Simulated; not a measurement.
# Simulated STM of Rh(110)-(2x1)-N, hollow site, part 2 of 2

What would an STM show on Rh(110)-(2x1)-N, hollow site at several biases?

Plane-wave DFT, PBE, built-in PAW (the session's first sound run).

So far, work function, upper face (eV): step 2 (relaxation) 5.11; step 3 (images and spectra) 5.11.

## 4. Another functional: hamiltonian.xc = "lda"

This step: plane-wave DFT, LDA, built-in PAW; Tersoff-Hamann images, but for the change named below.

The geometry is kept and the functional is LDA; other changes against the main runs: but for the change named below files.

input.yaml reads:

```yaml
crystal:
  lattice:
    - [3.8, 0.0, 0.0]
    - [0.0, 5.374011537, 0.0]
    - [0.0, 0.0, 22.874011537]
  atoms:
    - { symbol: Rh, position: [0.0, 0.0, 0.3716007569] }
    - { symbol: Rh, position: [0.0, 0.5, 0.3716007569] }
    - { symbol: Rh, position: [0.5, 0.25, 0.4303356614] }
    - { symbol: Rh, position: [0.5, 0.75, 0.4303356614] }
    - { symbol: Rh, position: [0.0, -0.0010801792, 0.4875014994] }
    - { symbol: Rh, position: [0.0, 0.5010801792, 0.4875014994] }
    - { symbol: Rh, position: [0.5, 0.25, 0.547817472] }
    - { symbol: Rh, position: [0.5, 0.75, 0.5531347579] }
    - { symbol: Rh, position: [0.0, 0.0083008247, 0.607701852] }
    - { symbol: Rh, position: [0.0, 0.4916991753, 0.607701852] }
    - { symbol: "N", position: [0.5, 0.25, 0.6295728098] }
kpoints:
  mp_grid: { grid: [16, 12, 1] }
hamiltonian:
  xc: lda
scf:
  occupations: { method: fermi_dirac, width: 0.05 }
  convergence: { dr2_threshold: 1.0e-09 }
  n_extra_bands: 23
efield:
  axis: 3
  dipole_correction: true
  ramp_position: 0.97
  ramp_width: 0.06
output:
  band_densities: [{ e_range: [-0.7, 0] }, { e_range: [0, 0.7] }]
  write_potential: true
  write_density: true
  volumetric_format: npy
```

Launch:

```console
> dft run input.yaml --threads 4 --pin off --max-ram 6144MiB --backend cpu --events-out ev --progress --plain --runs-dir out
```

Wall time 2.6 min (4 threads of Arm Neoverse V1, shared host); peak memory 3.5 GiB; 10 min of CPU time.

This step gave:

```
energy at zero smearing        : -63151.4761 eV
work function, upper face      : 5.503 eV
work function, lower face      : 4.888 eV
dipole along the normal        : -0.06940 e·Å
decay constant at -0.7 V       : 1.330 Å⁻¹
decay constant at +0.7 V       : 1.270 Å⁻¹
step between the vacuum levels : 0.6150 eV
```

Tip height over the top atom over a1 and a2. Constant current at the density 8.275e-06 e/Å^3, sample bias -0.7 V.

Values in Å, 12 rows by 16 columns, each cell a mean:
```
3.64 3.63 3.60 3.56 3.51 3.45 3.39 3.34 3.33 3.36 3.41 3.47 3.53 3.58 3.62 3.64
3.65 3.64 3.61 3.57 3.51 3.45 3.39 3.34 3.33 3.36 3.42 3.48 3.54 3.59 3.62 3.64
3.65 3.64 3.61 3.57 3.52 3.46 3.39 3.34 3.33 3.36 3.42 3.48 3.54 3.59 3.62 3.64
3.65 3.64 3.61 3.57 3.52 3.46 3.39 3.34 3.33 3.36 3.42 3.48 3.54 3.59 3.62 3.64
3.64 3.63 3.61 3.56 3.51 3.45 3.39 3.34 3.33 3.36 3.41 3.48 3.53 3.59 3.62 3.64
3.63 3.62 3.59 3.55 3.50 3.44 3.38 3.34 3.32 3.35 3.41 3.47 3.52 3.57 3.61 3.63
3.60 3.59 3.57 3.53 3.47 3.42 3.36 3.31 3.30 3.33 3.38 3.44 3.50 3.55 3.58 3.60
3.58 3.56 3.54 3.50 3.45 3.39 3.33 3.29 3.28 3.30 3.35 3.41 3.47 3.52 3.55 3.57
3.56 3.55 3.52 3.48 3.43 3.37 3.31 3.27 3.26 3.29 3.34 3.39 3.45 3.50 3.53 3.55
3.57 3.55 3.53 3.49 3.44 3.38 3.32 3.28 3.27 3.29 3.34 3.40 3.46 3.51 3.54 3.56
3.60 3.58 3.56 3.52 3.47 3.41 3.35 3.31 3.30 3.32 3.37 3.43 3.49 3.54 3.57 3.59
3.62 3.61 3.59 3.54 3.49 3.43 3.37 3.33 3.32 3.34 3.40 3.46 3.51 3.56 3.60 3.62
```
Columns: a1 from 0 to 0.963; rows upwards: a2 from 0 to 0.944.

Tip height over the top atom over a1 and a2. Constant current at the density 1.191e-05 e/Å^3, sample bias +0.7 V.

Ten even steps from '_' (3.15 Å) to '@' (3.67 Å):
```
@@@@@@@@@@%%%%####****++++++++++++****####%%%%@@@@@@@@
@@@@@@@@@@%%%%%%##******++++++++******##%%%%%%@@@@@@@@
@@@@@@@@@@%%%%%%####****++++++++****####%%%%%%@@@@@@@@
@@@@@@@@@@%%%%%%####****++++++++****####%%%%%%@@@@@@@@
@@@@@@@@@@%%%%%%####****++++++++****####%%%%%%@@@@@@@@
@@@@@@@@@@%%%%%%####****++++++++****####%%%%%%@@@@@@@@
@@@@@@@@@@%%%%%%##******++++++++******##%%%%%%@@@@@@@@
@@@@@@@@@@%%%%####****++++++++++++****####%%%%@@@@@@@@
@@@@@@%%%%%%####****++++========++++****####%%%%%%@@@@
%%%%%%%%####****++++====--------====++++****####%%%%%%
########****++++====--::::::::::::--====++++****######
********++++====--::::....____....::::--====++++******
++++++++====----::....____________....::----====++++++
++++++++====----::....____________....::----====++++++
********++++====--::::....____....::::--====++++******
########****++++====--::::::::::::--====++++****######
%%%%%%%%####****++++====--------====++++****####%%%%%%
@@@@@@%%%%%%####****++++========++++****####%%%%%%@@@@
```
Columns: a1 from 0 to 0.963; rows upwards: a2 from 0 to 0.944.

The work function comes to 5.50 eV, +0.40 eV from the first level.

## 5. Another functional: hamiltonian.xc = "rpbe"

This step: plane-wave DFT, RPBE, built-in PAW; Tersoff-Hamann images, but for the change named below.

The geometry is kept and the functional is RPBE; other changes against the main runs: but for the change named below files.

input.yaml: that of step 4 with these lines changed.

```diff
@@ -20,3 +20,3 @@
 hamiltonian:
-  xc: lda
+  xc: rpbe
 scf:
```

Elapsed: 2.5 min, on 4 threads; peak memory 3.5 GiB.

This step gave:

| Property | Result |
| --- | --- |
| energy at zero smearing | -64482.8658 eV |
| work function, upper face | 4.932 eV |
| work function, lower face | 4.325 eV |
| dipole along the normal | -0.06848 e·Å |
| decay constant at -0.7 V | 1.259 Å⁻¹ |
| decay constant at +0.7 V | 1.192 Å⁻¹ |
| step between the vacuum levels | 0.6068 eV |

Tip height over the top atom over a1 and a2. Constant current at the density 1.163e-05 e/Å^3, sample bias -0.7 V.

Ten even steps from '0' (3.26 Å) to '9' (3.65 Å):
```
999988765432211223456788999
999988765432211223456788999
999988765432211223456788999
999988765432211223456788999
999988765432211223456788999
999988765432211223456788999
999988765432211223456788999
999988765432211223456788999
999887665432111123456678899
888877654322111122345677888
888776554321100112345567788
777766543221000012234566777
777665543210000001234556677
777665543210000001234556677
777766543221000012234566777
888776554321100112345567788
888877654322111122345677888
999887665432111123456678899
```
Columns: a1 from 0 to 0.963; rows upwards: a2 from 0 to 0.944.

Tip height over the top atom over a1 and a2. Constant current at the density 1.643e-05 e/Å^3, sample bias +0.7 V.

Ten even steps from '0' (3.15 Å) to '9' (3.67 Å):
```
999988877665555556677888999
999998877665555556677889999
999998887766555566778889999
999998887766555566778889999
999998887766555566778889999
999998887766555566778889999
999998877665555556677889999
999988877665555556677888999
998888776554444445567788889
888777665544333344556677788
777666554332222223345566677
666555433221100112233455566
555544332110000001123344555
555544332110000001123344555
666555433221100112233455566
777666554332222223345566677
888777665544333344556677788
998888776554444445567788889
```
Columns: a1 from 0 to 0.963; rows upwards: a2 from 0 to 0.944.

The work function comes to 4.93 eV, -0.17 eV from the first level.

## 6. Varying the input

This step: plane-wave DFT, PBE, built-in PAW; Tersoff-Hamann images.

A run with a changed input: it repeats the earlier run that gave the images with kpoints.mp_grid.grid from [16, 12, 1] to [4, 3, 1]; its output block differs too.

input.yaml: that of step 5 with these lines changed.

```diff
@@ -18,5 +18,5 @@
 kpoints:
-  mp_grid: { grid: [16, 12, 1] }
+  mp_grid: { grid: [4, 3, 1] }
 hamiltonian:
-  xc: rpbe
+  xc: pbe
 scf:
```

The job ended after 14 s (4 threads; peak memory 1.3 GiB; 53 s of CPU time).

```
                                      quantity  this run  earlier run  difference
                work function, upper face (eV)     5.125        5.105       0.020
                work function, lower face (eV)     4.509        4.504      0.0045
                 dipole along the normal (e·Å)  -0.06952     -0.06783     -0.0017
                decay constant at -0.7 V (Å⁻¹)     1.273        1.281     -0.0086
corrugation at -0.7 V, setpoint from 3.5 Å (Å)    0.3848       0.3965      -0.012
                decay constant at +0.7 V (Å⁻¹)     1.248        1.217       0.030
corrugation at +0.7 V, setpoint from 3.5 Å (Å)    0.6332       0.5302        0.10
```

What moves beyond 0.01 in its unit (for the dipole 0.5 % and 5e-5 e·Å, for corrugations under 0.1 Å a tenth of their size): corrugation at +0.7 V, setpoint from 3.5 Å (+0.103 Å), dipole along the normal (-0.0017 e·Å), decay constant at +0.7 V (+0.0303 Å⁻¹), work function, upper face (+0.0196 eV) and corrugation at -0.7 V, setpoint from 3.5 Å (-0.0118 Å).

The change shows in the results, which are not taken further.

## 7. Varying the input: accuracy = "medium"

Another changed input: it repeats the earlier run that gave the images with accuracy to medium; its output block differs too.

input.yaml: that of step 6 with these lines changed.

```diff
@@ -18,3 +18,3 @@
 kpoints:
-  mp_grid: { grid: [4, 3, 1] }
+  mp_grid: { grid: [16, 12, 1] }
 hamiltonian:
@@ -35 +35,2 @@
   volumetric_format: npy
+accuracy: medium
```

Elapsed: 2.6 min, on 4 threads; peak memory 3.5 GiB.

Numbers from this step:

```yaml
energy_at_zero_smearing: -64405.8747 eV
work_function_upper_face: 5.105 eV
work_function_lower_face: 4.504 eV
dipole_along_the_normal: -0.06783 e·Å
decay_constant_at_minus_0p7_v: 1.281 Å⁻¹
decay_constant_at_plus_0p7_v: 1.217 Å⁻¹
step_between_the_vacuum_levels: 0.6010 eV
```

Tip height over the top atom over a1 and a2. Constant current at the density 1.009e-05 e/Å^3, sample bias -0.7 V.

Values in Å, 12 rows by 16 columns, each cell a mean:
```
3.64 3.63 3.61 3.56 3.51 3.45 3.39 3.34 3.33 3.35 3.41 3.47 3.53 3.58 3.62 3.64
3.65 3.64 3.61 3.57 3.52 3.45 3.39 3.34 3.33 3.36 3.42 3.48 3.54 3.59 3.62 3.64
3.65 3.64 3.61 3.57 3.52 3.45 3.39 3.34 3.33 3.36 3.42 3.48 3.54 3.59 3.63 3.65
3.65 3.64 3.61 3.57 3.52 3.45 3.39 3.34 3.33 3.36 3.42 3.48 3.54 3.59 3.63 3.65
3.65 3.63 3.61 3.57 3.51 3.45 3.39 3.34 3.33 3.36 3.41 3.48 3.54 3.59 3.62 3.64
3.63 3.62 3.60 3.55 3.50 3.44 3.38 3.33 3.32 3.35 3.40 3.46 3.52 3.57 3.61 3.63
3.60 3.59 3.57 3.53 3.47 3.41 3.35 3.31 3.30 3.32 3.38 3.44 3.50 3.55 3.58 3.60
3.58 3.57 3.54 3.50 3.45 3.39 3.33 3.29 3.28 3.30 3.35 3.41 3.47 3.52 3.55 3.57
3.56 3.55 3.52 3.48 3.43 3.37 3.31 3.27 3.26 3.28 3.33 3.39 3.45 3.50 3.53 3.55
3.57 3.56 3.53 3.49 3.44 3.38 3.32 3.28 3.27 3.29 3.34 3.40 3.46 3.51 3.54 3.56
3.60 3.59 3.56 3.52 3.47 3.41 3.35 3.30 3.29 3.32 3.37 3.43 3.49 3.54 3.57 3.59
3.62 3.61 3.59 3.54 3.49 3.43 3.37 3.33 3.31 3.34 3.40 3.46 3.51 3.56 3.60 3.62
```
Columns: a1 from 0 to 0.963; rows upwards: a2 from 0 to 0.944.

Tip height over the top atom over a1 and a2. Constant current at the density 1.428e-05 e/Å^3, sample bias +0.7 V.

Ten even steps from '0' (3.15 Å) to '9' (3.67 Å):
```
999998877665555556677889999
999998877665555556677889999
999998887766555566778889999
999998887766555566778889999
999998887766555566778889999
999998887766555566778889999
999998877665555556677889999
999998877665555556677889999
999888776654444445667788899
888877665544333344556677888
777766554332222223345566777
666655443221100112234455666
555544332110000001123344555
555544332110000001123344555
666655443221100112234455666
777766554332222223345566777
888877665544333344556677888
999888776654444445667788899
```
Columns: a1 from 0 to 0.963; rows upwards: a2 from 0 to 0.944.

```
                                      quantity  this run  earlier run  difference
                work function, upper face (eV)     5.105        5.105     1.7e-11
                work function, lower face (eV)     4.504        4.504    -1.0e-11
                 dipole along the normal (e·Å)  -0.06783     -0.06783    -3.1e-12
                decay constant at -0.7 V (Å⁻¹)     1.281        1.281      1.7e-9
corrugation at -0.7 V, setpoint from 3.5 Å (Å)    0.3965       0.3965    -9.4e-11
                decay constant at +0.7 V (Å⁻¹)     1.217        1.217      6.8e-6
corrugation at +0.7 V, setpoint from 3.5 Å (Å)    0.5301       0.5302     -7.4e-6
```

Nothing in the table moves by 0.01 in its unit (for the dipole 0.5 % and 5e-5 e·Å).

## 8. Results

| Quantity | Value |
| --- | --- |
| work function | 5.11 eV |
| filled states, sample bias -0.2 V, setpoint the mean density at 3.5 Å | corrugation 0.39 Å, highest over Rh |
| filled states, sample bias -0.7 V, setpoint the mean density at 3.5 Å | corrugation 0.40 Å, highest 1.4 Å off the nearest upper atom (Rh) |
| filled states, sample bias -1.5 V, setpoint the mean density at 3.5 Å | corrugation 0.39 Å, highest 1.4 Å off the nearest upper atom (Rh) |
| empty states, sample bias +0.2 V, setpoint the mean density at 3.5 Å | corrugation 0.41 Å, highest over Rh |
| empty states, sample bias +0.7 V, setpoint the mean density at 3.5 Å | corrugation 0.53 Å, highest 0.9 Å off the nearest upper atom (Rh) |
| empty states, sample bias +1.5 V, setpoint the mean density at 3.5 Å | corrugation 0.18 Å, highest 0.8 Å off the nearest upper atom (Rh) |

In words: The bright spots lie over Rh or, by bias and height, over a site between the upper atoms in the filled states and over Rh or, by bias and height, over a point to the side of Rh in the empty states, with corrugations from 0.18 to 0.53 Å. Between 3 and 5 Å the density falls as exp(−2κz) with κ from 1.09 to 1.31 Å⁻¹, so the current drops by a factor of 8.8 to 14 per ångström. The Tersoff-Hamann model takes an s-wave tip and leaves out forces between tip and sample. The in-plane cell was held at the value typed in, not relaxed. Spin-orbit coupling is left out, which matters for the bands of elements this heavy.

[Logs are printed without paths, hosts, clocks, repeated set-up lines and the standing remarks that a program may print on its own settings, such as how far it seeks lower states.]

[Hosts, paths, dates, database ids (printed as entryN), source tags and the programs' standing remarks are cut or masked in the printed files.]
